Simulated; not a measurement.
# Resistivity from frozen vibrations: Be(0001) with 2 thermally displaced layers, 2x2

Aim: the resistivity of Be at 500 K from frozen thermal displacements between perfect leads.

Main program and level: unnamed code; plane-wave DFT, PBE, PAW files; ballistic transport by layer matching (Landauer), zero bias; PAW set soft_1.

## (1) The starting structure

The cell holds 48 atoms: 48 Be. Its edges and angles: a = 4.573 Å, b = 4.573 Å, c = 21.500 Å, α = 90.0°, β = 90.0°, γ = 120.0°. It derives from Be. Regions: lead, 40 atoms (40 Be); scattering region, 8 atoms (8 Be). The structure is stacked along c, and the current runs across the ab planes.

## (2) With 2 displaced layers

Each atom of 2 layers is moved at random, by amounts drawn from a normal law 0.0687 Å wide in each direction from the Debye model (1440 K) at 500 K. The layers about the cell's end stay perfect and serve as the lead. Disorder leaves little or no symmetry, which makes such runs dear. Energies from -0.05 to 0.05 eV in steps of 0.05 eV are too few for the program's thermal sum, so it prints no conductance; for a metal the transmission near the Fermi level serves, at a fraction of the cost.

Input file input.yaml:

```yaml
crystal:
  lattice:
    - [4.5732, 0.0, 0.0]
    - [-2.2866, 3.9605073766, 0.0]
    - [0.0, 0.0, 21.4998]
  atoms:
    - { symbol: Be, position: [0.1666666667, 0.3333333333, 0.0416666667] }
    - { symbol: Be, position: [0.1666666667, 0.8333333333, 0.0416666667] }
    - { symbol: Be, position: [0.6666666667, 0.3333333333, 0.0416666667] }
    - { symbol: Be, position: [0.6666666667, 0.8333333333, 0.0416666667] }
    - { symbol: Be, position: [0.3333333333, 0.1666666667, 0.125] }
    - { symbol: Be, position: [0.3333333333, 0.6666666667, 0.125] }
    - { symbol: Be, position: [0.8333333333, 0.1666666667, 0.125] }
    - { symbol: Be, position: [0.8333333333, 0.6666666667, 0.125] }
    - { symbol: Be, position: [0.1666666667, 0.3333333333, 0.2083333333] }
    - { symbol: Be, position: [0.1666666667, 0.8333333333, 0.2083333333] }
    - { symbol: Be, position: [0.6666666667, 0.3333333333, 0.2083333333] }
    - { symbol: Be, position: [0.6666666667, 0.8333333333, 0.2083333333] }
    - { symbol: Be, position: [0.3333333333, 0.1666666667, 0.2916666667] }
    - { symbol: Be, position: [0.3333333333, 0.6666666667, 0.2916666667] }
    - { symbol: Be, position: [0.8333333333, 0.1666666667, 0.2916666667] }
    - { symbol: Be, position: [0.8333333333, 0.6666666667, 0.2916666667] }
    - { symbol: Be, position: [0.1666666667, 0.3333333333, 0.375] }
    - { symbol: Be, position: [0.1666666667, 0.8333333333, 0.375] }
    - { symbol: Be, position: [0.6666666667, 0.3333333333, 0.375] }
    - { symbol: Be, position: [0.6666666667, 0.8333333333, 0.375] }
    - { symbol: Be, position: [0.3340767757, 0.1643737607, 0.4603809589] }
    - { symbol: Be, position: [0.3302613946, 0.6573692078, 0.4594894624] }
    - { symbol: Be, position: [0.8611533241, 0.1831048778, 0.4560832782] }
    - { symbol: Be, position: [0.8089033387, 0.6558486716, 0.458465465] }
    - { symbol: Be, position: [0.129819556, 0.3295358295, 0.5376831113] }
    - { symbol: Be, position: [0.1509364243, 0.8238867871, 0.5406553591] }
    - { symbol: Be, position: [0.6819013326, 0.3514279372, 0.5412557023] }
    - { symbol: Be, position: [0.6814336656, 0.8217877412, 0.542790551] }
    - { symbol: Be, position: [0.3333333333, 0.1666666667, 0.625] }
    - { symbol: Be, position: [0.3333333333, 0.6666666667, 0.625] }
    - { symbol: Be, position: [0.8333333333, 0.1666666667, 0.625] }
    - { symbol: Be, position: [0.8333333333, 0.6666666667, 0.625] }
    - { symbol: Be, position: [0.1666666667, 0.3333333333, 0.7083333333] }
    - { symbol: Be, position: [0.1666666667, 0.8333333333, 0.7083333333] }
    - { symbol: Be, position: [0.6666666667, 0.3333333333, 0.7083333333] }
    - { symbol: Be, position: [0.6666666667, 0.8333333333, 0.7083333333] }
    - { symbol: Be, position: [0.3333333333, 0.1666666667, 0.7916666667] }
    - { symbol: Be, position: [0.3333333333, 0.6666666667, 0.7916666667] }
    - { symbol: Be, position: [0.8333333333, 0.1666666667, 0.7916666667] }
    - { symbol: Be, position: [0.8333333333, 0.6666666667, 0.7916666667] }
    - { symbol: Be, position: [0.1666666667, 0.3333333333, 0.875] }
    - { symbol: Be, position: [0.1666666667, 0.8333333333, 0.875] }
    - { symbol: Be, position: [0.6666666667, 0.3333333333, 0.875] }
    - { symbol: Be, position: [0.6666666667, 0.8333333333, 0.875] }
    - { symbol: Be, position: [0.3333333333, 0.1666666667, 0.9583333333] }
    - { symbol: Be, position: [0.3333333333, 0.6666666667, 0.9583333333] }
    - { symbol: Be, position: [0.8333333333, 0.1666666667, 0.9583333333] }
    - { symbol: Be, position: [0.8333333333, 0.6666666667, 0.9583333333] }
kpoints:
  mp_grid: { grid: [6, 6, 1] }
hamiltonian:
  xc: pbe
  pseudopotentials: { kind: paw, paw: { folder: soft_1 } }
scf:
  occupations: { method: fermi_dirac, width: 0.1 }
output:
  transmission:
    leads: [[0, 8]]
    kmesh: [12, 12]
    e_range: [-0.05, 0.05]
    de: 0.05
  write_potential: true
  write_density: true
  volumetric_format: npy
  elf: true
```

Command:

```bash
> dft run input.yaml --threads 4 --pin off --max-ram 15360MiB --backend cpu --events-out ev --progress --plain --runs-dir out
```

Numbers of over 12 decimals in the logs are rounded to 6 here.

Log:

```text
Engine: dft, aarch64-unknown-linux-gnu
Pseudopotentials: kind: paw
Pseudopotential: Be, paw, valence charge 2, recommended cutoff 420 eV (normal), soft_1/Be.paw
Functional definition: PBE
  parameter kappa = 0.804
  parameter beta = 0.066725
  exchange = pbe_x(kappa = kappa, mu = beta*pi^2/3)
  correlation = pbe_c(beta = beta)
Crystal: 48 atoms, lattice volume = 389.409 Å³
Basis set: ecut = 420 eV, 7661 PW (Γ)
Bands: 96, of which v1, the nominal top of the filled ones, is band 48 counted from 1 (47 counted from 0)
Symmetry: 1 space group operations
Space group: P1 (ITA 1), of the structure as read, at distance tolerance 7.3e-5 Å
k-points: 20 of 36 (time reversal used)
Non-local potential: Be, projectors of the file, l = 0: 2, l = 1: 2, l = 2: 1
PAW form: soft (Blöchl's): semilocal exchange-correlation on the pseudo side does not see the compensation charge
PAW one-centre angular grid: Be, 110 points (default); XC on 64 Gauss nodes
Initial density: superposition of atomic densities (chi_scale 0.1, normalization cell)
Initial wavefunctions: pseudopotential atomic-orbital guess
Functional: x = pbe(κ = 0.804, μ = 0.219515), c = pbe(β = 0.066725)
iter 1 solved again at ethr=1.07e-3 eV; its pass at ethr=3.10e-3 eV (dr2=1.03e0 eV) is discarded
SCF iter   1: F=—  HF=-4453.461804 eV  |F-HF|=—  |Δ(HF+E_count)|=         —  Δρ=1.55e-2  dr2=1.03e0  ethr=1.07e-3  ⟨swp⟩=4.1  Hψ=17021  notcnv=0
preconditioner: auto → Kerker (q_TF=auto, 2.160 Å⁻¹)  [metal: Δε(μ)=0.051 eV  Ē_g=9.205 eV  σ=0.100 eV  W_gap=0.12  n_scr=80 (ndim 8)  ℏωp=18.4 eV  f_vac=0.000  D(μ)=3.11/eV (n_scr^D=8)]
SCF iter   2: F=—  HF=-4452.581780 eV  |F-HF|=—  |Δ(HF+E_count)|=   8.80e-1  Δρ=9.36e-3  dr2=3.70e-1  ethr=1.07e-3  ⟨swp⟩=1.6  Hψ=2127  notcnv=0  defer=12
SCF iter   3: F=—  HF=-4452.295438 eV  |F-HF|=—  |Δ(HF+E_count)|=   2.86e-1  Δρ=1.07e-3  dr2=4.62e-3  ethr=3.85e-4  ⟨swp⟩=2.1  Hψ=2633  notcnv=0  defer=19
SCF iter   4: F=—  HF=-4452.294023 eV  |F-HF|=—  |Δ(HF+E_count)|=   1.42e-3  Δρ=7.06e-5  dr2=9.42e-5  ethr=4.82e-6  ⟨swp⟩=1.1  Hψ=1879  notcnv=0  defer=19
SCF iter   5: F=—  HF=-4452.294071 eV  |F-HF|=—  |Δ(HF+E_count)|=   4.86e-5  Δρ=2.01e-5  dr2=3.47e-5  ethr=9.81e-8  ⟨swp⟩=1.1  Hψ=1911  notcnv=0  defer=36
SCF iter   6: F=—  HF=-4452.294070 eV  |F-HF|=—  |Δ(HF+E_count)|=   1.75e-6  Δρ=7.37e-6  dr2=5.19e-6  ethr=3.61e-8  ⟨swp⟩=1.0  Hψ=1878  notcnv=0  defer=36
SCF iter   7: F=-4452.294069 eV  HF=-4452.294069 eV  |F-HF|=6.39e-8  |Δ(HF+E_count)|=   2.73e-7  Δρ=1.33e-6  dr2=6.72e-8  ethr=1.04e-10  ⟨swp⟩=8.3  Hψ=7567  notcnv=0
SCF 1 converged in 7 iterations: F = -4452.294069 eV  dr2 = 6.72e-8
  greatest PAW one-centre occupation: 0.364 electrons in one spin orbital (limit 2), on the Be atom at site 24 (counted from 0), in its partial waves of l = 0
transmission: 210 of 2072 steps passed
transmission: 420 of 2072 steps passed
[...]
transmission: 2072 of 2072 steps passed
SCF converged after 7 iterations
Free energy (F): -4452.294069 eV
Harris-Foulkes:  -4452.294069 eV  (|F-HF|=6.39e-8)
Internal energy: -4452.194975 eV  (E = F + TS)
E sigma→0 (E₀):  -4452.244522 eV
Entropy (-TS):   -0.099094 eV (-2.064 meV/atom)
Fermi energy:    8.262661 eV
--- Per-component energies (eV) ---
  E_band       = 278.156367
  E_kinetic    = 1008.696126
  E_local      = 144.665863  (includes V_loc(G=0)·N_el)
  E_nonlocal   = 180.392790
  E_hartree    = 2.651031
  E_xc         = -975.008314
  E_vxc        = -986.949561  (∫ρ·V_xc dr)
  E_paw        = -2828.623003  (= ΣΔE_a)
  E_vpaw       = -73.950763  (= ΣTr[D̂ρ^β])
  E_aug_tail   = -0.000030  (compensation charges beyond the density's cutoff)
  E_ewald      = -1984.969438
  E_smearing   = -0.099094  (= −TS)
  E_closure    = -0.000000  (closes the sum)
  Σ components = -4452.294069   (vs F -4452.294069, Δ=0.00e0)
--- Band table (eV; the first three rows and the last of 20) ---
  k-point 0: bands = [... 44 lower, 4.7663, 4.7682, 4.8071, 4.9849, 8.9772, 9.2958, 9.3185, 9.3404, ... 44 higher]
  k-point 1: bands = [... 44 lower, 5.5397, 5.9179, 5.9333, 6.3800, 9.0360, 9.3755, 9.4421, 9.4821, ... 44 higher]
  k-point 2: bands = [... 44 lower, 6.6616, 7.0263, 7.0746, 7.6122, 8.3492, 9.1840, 9.6792, 9.7498, ... 44 higher]
  k-point 19: bands = [... 44 lower, 7.3341, 7.3397, 8.6271, 8.6861, 9.1515, 9.2270, 9.5914, 9.7212, ... 44 higher]
--- Transmission ---
  basis      : 163 plane waves across, 28 finite elements along
  points     : 74, standing for a mesh of 12 x 12
  energies   : 3 from -0.050000 to 0.050000 eV about the Fermi level, 0.050000 eV apart; the leads are filled to 0.000000 eV, and channels, transmission and decay are at 0.000000 eV
  crystal 0  : Be8, at the sites [0, 8], period 3.5833 Å, over 17.92 Å; its Hamiltonian steps by up to 10.0 meV
    offset         : up to 0.0000 Å between an atom of the period and one for which it stands
    channels       : 5.555556e-1 a spin
    conductance    : none, the energies end too early or step too widely for 300 K: set another output.transmission.e_range or a lower de, or, where they end at an eighth of basis.ecutwfc, a higher one
    slowest decay  : 0.0303 /Å at (0.0000, 0.3333)
  junction   : crystal 0 to crystal 0, 0.65 to 18.57 Å
    transmission   : 5.522362e-1 a spin
    conductance    : none, the energies end too early or step too widely for 300 K: set another output.transmission.e_range or a lower de, or, where they end at an eighth of basis.ecutwfc, a higher one
```

It took 91 s on 4 threads of Arm Neoverse V2, shared host; peak memory 1.3 GiB; 5.4 min of CPU time.

In the SCF lines HF is the Harris–Foulkes energy and dr2 the Hartree energy of the density residual, in eV; the loop may stop once dr2 is under the threshold and the program's other checks hold. Hψ counts applications of the Hamiltonian.

Numbers from this step:

* free energy: -4452.2941 eV
* energy at zero smearing: -4452.2445 eV
* Fermi energy: 8.263 eV
* cell area: 18.11 Å²
* transmission per spin nearest the Fermi level: 0.5522
* open channels per spin nearest the Fermi level: 0.5556
* step of the lead's potential: 10 meV

Per spin. Table of transmission, zone mean by energy, zero at the Fermi level:

```
energy (eV)  transmission, zone mean
    -0.0500                    0.552
     0.0000                    0.552
     0.0500                    0.428
```

Per spin. Open channels, zone mean, lead against energy, zero at the Fermi level:

```
energy (eV)  open channels, zone mean, lead
    -0.0500                           0.556
     0.0000                           0.556
     0.0500                           0.431
```

Transmission over k1 and k2. At 0.0000 eV from the Fermi level.

Values, 12 rows by 12 columns:
```
1.00 0.00 0.00 1.00 1.00 0.00 0.00 1.00 1.97 0.99 0.99 1.96
1.00 0.00 0.00 1.00 0.00 1.00 0.00 0.00 1.00 0.99 1.00 0.99
0.00 1.00 1.00 0.00 0.00 0.00 0.00 1.00 1.00 0.00 0.99 0.99
1.00 1.00 0.00 0.00 0.00 0.00 0.00 0.00 0.00 1.00 1.00 1.98
1.00 0.00 1.00 0.00 0.00 0.00 0.00 0.00 0.00 1.00 0.00 1.00
1.90 0.00 0.00 0.00 0.00 0.00 0.00 0.00 0.00 0.00 0.00 0.00
1.00 1.00 0.00 1.00 0.00 0.00 0.00 0.00 0.00 0.00 1.00 0.00
1.00 1.98 1.00 1.00 0.00 0.00 0.00 0.00 0.00 0.00 0.00 1.00
0.00 0.99 0.99 0.00 1.00 1.00 0.00 0.00 0.00 0.00 1.00 1.00
1.00 0.99 1.00 0.99 1.00 0.00 0.00 1.00 0.00 1.00 0.00 0.00
1.00 1.96 0.99 0.99 1.97 1.00 0.00 0.00 1.00 1.00 0.00 0.00
1.98 1.00 1.00 0.00 1.00 1.00 1.94 1.00 1.00 0.00 1.00 1.00
```
Columns: k1 (b1) from -0.5 to 0.417; rows upwards: k2 (b2) from -0.5 to 0.417.

Open channels over k1 and k2. At 0.0000 eV from the Fermi level.

Ten even steps from '_' (0.00) to '@' (2.00):
```
++____++++____++@@++++@@
++____++__++____++++++++
__++++________++++__++++
++++______________++++@@
++__++____________++__++
@@______________________
++++__++____________++__
++@@++++______________++
__++++__++++________++++
++++++++++____++__++____
++@@++++@@++____++++____
@@++++__++++@@++++__++++
```
Columns: k1 (b1) from -0.5 to 0.417; rows upwards: k2 (b2) from -0.5 to 0.417.

Electrostatic potential energy in the ca plane at fractional y = 0.164, with atoms of Be within 0.2 Å of it. With pseudopotentials it is smooth inside the atoms' cores, unlike the true potential.

Ten even steps from '0' (-31 eV) to '9' (8 eV), each cell a mean:
```
25899999843589999962269988996337999998534899
01799999610289999840048999983005999998201699
02799999720389999962269999984116999998302799
67998889876799889997799988998668998899767998
99997689999999768999999977999999986799999998
88998789988999778998899988999889987799988998
35899999843589999974369999996337999998534899
01799999610289999950038999983005999998201699
02799999620389999961148999984116999998302799
67998889876799889986689989998668998899767998
99997689999999768999999877999999986799999997
89998789988999778997799867999889987799988998
```
Columns run along c (16.0 Å, from fractional 0.13 to 0.87 of the cell; values clipped at the 3rd and 97th percentile), rows up along a (4.6 Å). Atoms in or near the plane, at fractional coordinates: Be at (0.29, 0.33), Be at (0.29, 0.83), Be at (0.46, 0.33), Be at (0.46, 0.86), Be at (0.62, 0.33), Be at (0.62, 0.83), Be at (0.79, 0.33), Be at (0.79, 0.83).

Valence density in the ca plane at fractional y = 0.164, with atoms of Be within 0.2 Å of it. It is the smooth field of the valence electrons, not physical close to the nuclei.

Ten even steps from '0' (0.11 e/Å³) to '9' (0.30 e/Å³), each cell a mean:
```
56788888765778889985589999887567888888756788
04888888730588899971179999986117888888503788
25888888742688888874467888886337888888624788
77777777777777777776666666677777777777777777
77776667777767666666655555566777766677777776
77777777777777777666666655566777777777777777
56788888765788887775577766666557888888756788
04888888730588888872068766665127888888503788
25888888742688888774368766665237888888624788
77777777777777777777788766666677777777777777
77766666777767667778888766666777766676777766
77777777777777777888898877767777777777777777
```
Columns run along c (16.0 Å, from fractional 0.13 to 0.87 of the cell), rows up along a (4.6 Å). Atoms in or near the plane, at fractional coordinates: Be at (0.29, 0.33), Be at (0.29, 0.83), Be at (0.46, 0.33), Be at (0.46, 0.86), Be at (0.62, 0.33), Be at (0.62, 0.83), Be at (0.79, 0.33), Be at (0.79, 0.83).

ELF in the ca plane at fractional y = 0.164, with atoms of Be within 0.2 Å of it. It is the smooth field of the valence electrons, not physical close to the nuclei.

Ten even steps from '0' (0.00) to '9' (0.77), each cell a mean:
```
12688888621378888840158888874115888887312688
00589998400169999820038999972003899996100489
01689998510278999840037899972004899997101589
45777677744577667764467766776446776777545777
77764357777776435777776534677777753467777775
66775467766777556776677655677667765577766776
13688888621378888852147887874125888887312688
00589998400169999830017998862003899996100489
01689998510279999840027888862004899997101589
35777677744577767764467776775446876777534777
77764357777776435777887644677777753467777774
67775457766776556776678644677667764577766775
```
Columns run along c (16.0 Å, from fractional 0.13 to 0.87 of the cell), rows up along a (4.6 Å). Atoms in or near the plane, at fractional coordinates: Be at (0.29, 0.33), Be at (0.29, 0.83), Be at (0.46, 0.33), Be at (0.46, 0.86), Be at (0.62, 0.33), Be at (0.62, 0.83), Be at (0.79, 0.33), Be at (0.79, 0.83).

Over the solved energies the transmission per spin lies between 0.428 and 0.552, out of 0.514 channels of the lead on average (up to 0.556).

(Part 1 of 2 ends here.)

[Logs are printed without paths, hosts, clocks, repeated set-up lines and the standing remarks that a program may print on its own settings, such as how far it seeks lower states.]

[Hosts, paths, dates, database ids (printed as entryN), source tags and the programs' standing remarks are cut or masked in the printed files.]
